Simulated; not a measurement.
Computed results, one entry a study.

Nb2NS2 MXene monolayer in a perpendicular field. The cell holds 5 atoms: 2 S, 2 Nb and 1 N. Its edges and angles: a = 3.273 Å, b = 3.273 Å, c = 23.496 Å, α = 90.0°, β = 90.0°, γ = 120.0°. Vacuum lies along c. The calculation used plane-wave DFT, PBE-D3(BJ), built-in PAW (and 1 further level or step), with cutoff 420 eV, 18×18×1 k-mesh, smearing width 0.02585 eV, 1 layers, stack Nb2NS2 MXene monolayer in one of its runs. The gap without field is none, the work function, upper face is 5.39 eV and the equivalent conductor thickness, atoms held is 7.40 Å. It took 4 runs, 6.3 min in all on 2 threads of Arm Neoverse N1, shared host (the runs of this entry). The induced dipole equals that of a perfect conductor 7.40 Å thick, while the outer atoms lie 5.50 Å apart. There is no gap over 0.03 eV, with or without the field. The program's warnings: xc potential rough in thin density. The first relaxation ran with spin and lost its moment, and the later runs have none; other magnetic states were not tried. Spin-orbit coupling is left out. The MXene's terminations sit over the metal atoms of its far layer; the site over carbon or nitrogen, which some compounds prefer, was not run.

```xyz
5
Lattice="3.2730 0.0000 0.0000 -1.6365 2.8345 0.0000 0.0000 0.0000 23.4961" Properties=species:S:1:pos:R:3
S     0.0000    1.8897    9.0000
Nb    1.6365    0.9448   10.6078
N     0.0000    0.0000   11.7481
Nb    0.0000    1.8897   12.8883
S     1.6365    0.9448   14.4961
```

[Logs are printed without paths, hosts, clocks, repeated set-up lines and the standing remarks that a program may print on its own settings, such as how far it seeks lower states.]

[Hosts, paths, dates, database ids (printed as entryN), source tags and the programs' standing remarks are cut or masked in the printed files.]

[Maps of the electrostatic potential energy from the program leave out the sawtooth potential of an applied field or a dipole correction, so their vacuum need not be flat; planar profiles and work functions include it.]
